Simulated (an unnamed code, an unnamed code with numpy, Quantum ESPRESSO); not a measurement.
# LaSb (invented, zincblende type): band edges in two programs, part 2 of 2

Wanted: the same band-edge quantities of LaSb (invented, zincblende type) from two programs at one cell.

Quantum ESPRESSO 7.5 and the unnamed code; DFT PBE, scalar-relativistic, plane waves, GBRV ultrasoft pseudopotentials (the session's first sound run).

So far, gap (eV): step 4 (effective masses, Quantum ESPRESSO) 1.31; step 10 (effective masses, the unnamed code, PBE) 1.31.

## (11) Transport from the interpolated bands, the unnamed code

This step: DFT PBE, scalar-relativistic, plane waves, PAW (unnamed code with numpy post-processing).

This step gave:

```
hole density-of-states mass at 300 K     : 6.64 m_e, all valleys
electron density-of-states mass at 300 K : 7.19 m_e, all valleys; rough where light
gap used                                 : 1.313 eV
```

Mean of the diagonal. Seebeck coefficient against n-type doping:

```tsv
n-type doping (cm^-3)	300 K (μV/K)	600 K (μV/K)	900 K (μV/K)
1.0e17	-940	-991	32.2
1.0e18	-742	-798	-551
3.0e18	-647	-703	-683
1.0e19	-543	-599	-618
3.0e19	-449	-504	-527
1.0e20	-346	-401	-424
3.0e20	-254	-306	-328
1.0e21	-155	-201	-223
```

Mean of the diagonal. Table of Seebeck coefficient by p-type doping:

```tsv
p-type doping (cm^-3)	300 K (μV/K)	600 K (μV/K)	900 K (μV/K)
1.0e17	913	972	226
1.0e18	715	776	649
3.0e18	620	681	691
1.0e19	516	578	609
3.0e19	422	483	516
1.0e20	319	379	413
3.0e20	225	285	318
1.0e21	127	182	215
```

Settings: bands on 16×16×16 points, 940 star functions (5 a point), sums on 99×99×99; no shift of the gap.

The thermal density-of-states mass of electrons, 7.2 mₑ, differs from 4.8 mₑ from the curvature and the valley count: further valleys within a few kT add their states.

## (12) Deformation potentials, the unnamed code

Numbers from this step:

- bulk modulus: 32.6 GPa
- conduction volume potential: 3.409 eV, from the deepest semicore band
- valence volume potential: 2.386 eV, from the deepest semicore band
- C11: 33.3 GPa
- C12: 32.2 GPa
- C44: 3.4 GPa
- Ξu of the Δ valleys: -2.282 eV, Herring-Vogt Xi_u of that conduction valley
- effective acoustic potentials: 3.41 eV, electrons, as the scattering model takes them: the volume part, with a shear part where a uniaxial potential or b and d were obtained; below cubic symmetry the r.m.s. over the strain directions that were run, each counted once
- pressure coefficient of the gap: -31.4 meV/GPa

Central differences at +-0.005; hydro per unit volume strain; trig: xy = yz = xz; mean over a degenerate set; potential at the nuclei: smooth potential under a Gaussian of 0.2 Å, mean over atoms; neither reference gives absolute potentials. Deformation, by row:

```tsv
strain	band	point	kx (Å⁻¹)	ky (Å⁻¹)	kz (Å⁻¹)	dE/d(strain), from the electrostatic potential at the nuclei (eV)	the same from the deepest semicore band (eV)	lowest branch less the mean (eV)	highest branch less the mean (eV)
hydro	conduction	W	-0.863	-0.432	0	2.004	3.409	-	-
hydro	conduction	(0.13,-0.53,-0.34)	-0.863	-0.284	0.054	1.956	3.36	-	-
hydro	conduction	Γ-X 0.82	0.705	0	0	1.891	3.295	-	-
hydro	valence	W	-0.863	-0.432	0	0.982	2.386	-	-
zz	conduction	W	-0.863	-0.432	0	1.612	3.031	-	-
zz	conduction	W	-0.863	0	-0.432	2.729	4.148	-	-
zz	conduction	(0.13,-0.53,-0.34)	-0.863	-0.284	0.054	2.173	3.592	-	-
zz	conduction	(0.13,-0.53,-0.34)	-0.863	0.054	-0.284	2.638	4.057	-	-
zz	conduction	(0.13,-0.53,-0.34)	-0.284	0.054	-0.863	0.997	2.416	-	-
zz	conduction	Γ-X 0.82	0.705	0	0	2.632	4.051	-	-
zz	conduction	Γ-X 0.82	0	0	0.705	0.35	1.769	-	-
zz	valence	W	-0.863	-0.432	0	1.673	3.092	-	-
zz	valence	W	-0.863	0	-0.432	-0.449	0.97	-	-
trig	conduction	W	-0.863	-0.432	0	-0.001	-0.003	-	-
trig	conduction	(0.13,-0.53,-0.34)	-0.863	-0.284	0.054	0.138	0.137	-	-
trig	conduction	Γ-X 0.82	0.705	0	0	-0.008	-0.01	-	-
trig	valence	W	-0.863	-0.432	0	-0.002	-0.004	-	-
```

One per cent more volume, by uniform scaling, moves the gap of 1.31 eV by +10 meV.

## (13) Zone-centre phonons and dielectric response, the unnamed code

Phonons follow from the second derivative of the energy, found here by linear response.

This step: DFT PBE, scalar-relativistic, plane waves, PAW (unnamed code).

The input, input.yaml:

```yaml
crystal:
  lattice:
    - [0.0, 3.639674833, 3.639674833]
    - [3.639674833, 0.0, 3.639674833]
    - [3.639674833, 3.639674833, 0.0]
  atoms:
    - { symbol: La, position: [0.0, 0.0, 0.0] }
    - { symbol: Sb, position: [0.25, 0.25, 0.25] }
kpoints:
  mp_grid: { grid: [6, 6, 6] }
hamiltonian:
  xc: pbe
scf:
  occupations: { method: fixed }
output:
  eigenvalues: true
phonons:
  method: dfpt
  dielectric: true
  rigid_motions: translations
```

Command:

```bash
> dft run input.yaml --threads 4 --pin off --max-ram 9216MiB --backend cpu --events-out ev --progress --plain --runs-dir out
```

Run time: 24 s. Hardware: 4 threads of Arm Neoverse V1, shared host; peak memory 0.73 GiB; 88 s of CPU time.

This step gave:

```yaml
vbm_k: -0.5, 0.1667, -0.3333
cbm_k: -0.5, 0.1667, -0.3333
gamma_frequencies: 0, 0, 0, 132.4, 132.4, 132.4 cm⁻¹ (negative: imaginary), no LO-TO term
point_group: -43m
```

ε∞:

```
8.34 0.00 0.00
0.00 8.34 0.00
0.00 0.00 8.34
```

ε₀ (ions relaxed, fixed cell):

```
12.55  0.00  0.00
 0.00 12.55  0.00
 0.00  0.00 12.55
```

Born charge (rows field, columns displacement) (e), principal values of the symmetric part by kind of site:

```tsv
atom	atoms with these values	low	middle	high	mean
La1	1	3.06	3.06	3.06	3.06
Sb2	1	-3.06	-3.06	-3.06	-3.06
```

In full for Sb2:

```
-3.06  0.00  0.00
 0.00 -3.06  0.00
 0.00  0.00 -3.06
```

The ions raise the dielectric constant from 8.34 to 12.5, as means over the axes. At Γ itself the modes leave out the LO-TO term; with it the longitudinal polar modes lie above their transverse partners.

## (14) Summary of results

| Item | Value |
| --- | --- |
| gap | 1.31 (Quantum ESPRESSO), 1.31 (unnamed code) eV |
| electron conductivity mass | 1.06 (Quantum ESPRESSO), 1.13 (unnamed code) mₑ |
| Seebeck, n-type 1e19 cm⁻³, 300 K | -538 (Quantum ESPRESSO), -543 (unnamed code) µV/K |
| Seebeck, p-type 1e19 cm⁻³, 300 K | 516 (Quantum ESPRESSO), 516 (unnamed code) µV/K |
| volume deformation potential of the gap | 1.02 (Quantum ESPRESSO), 1.02 (unnamed code) eV |
| pressure coefficient of the gap | -31.2 (Quantum ESPRESSO), -31.4 (unnamed code) meV/GPa |
| bulk modulus | 32.8 (Quantum ESPRESSO), 32.6 (unnamed code) GPa |
| C44 | 3.6 (Quantum ESPRESSO), 3.4 (unnamed code) GPa |
| ε∞ | 8.26 (Quantum ESPRESSO), 8.34 (unnamed code) |
| static dielectric constant | 12.3 (Quantum ESPRESSO), 12.5 (unnamed code) |

**Reading.** The gaps differ by 5 meV. Among the quantities of the table that exceed 0.2 in their units, and the masses, the largest relative difference is in the electron conductivity mass (6 %), and the median over these 10 is 0.8 %. The programs use different potentials, which explains part of the differences. Potentials of a single edge depend on each program's reference level, so only differences of edges are ranked here. The runs shown took, of CPU time, 2.4 min in the unnamed code, on shared hosts. The structure was relaxed in Quantum ESPRESSO beforehand. The strained runs behind the potentials are not shown. Semilocal functionals usually give gaps that are too small, and light masses that are too light along with them. Spin–orbit coupling is left out, which can shift and split bands of the heavier elements. The structure was built on a prototype and is not known to exist; its stability against other structures was not tested.

[Launcher and loader lines and one remark on files are left out of these logs.]

[Logs are printed without paths, hosts, clocks, repeated set-up lines and the standing remarks that a program may print on its own settings, such as how far it seeks lower states.]

[Hosts, paths, dates, database ids (printed as entryN), source tags and the programs' standing remarks are cut or masked in the printed files.]
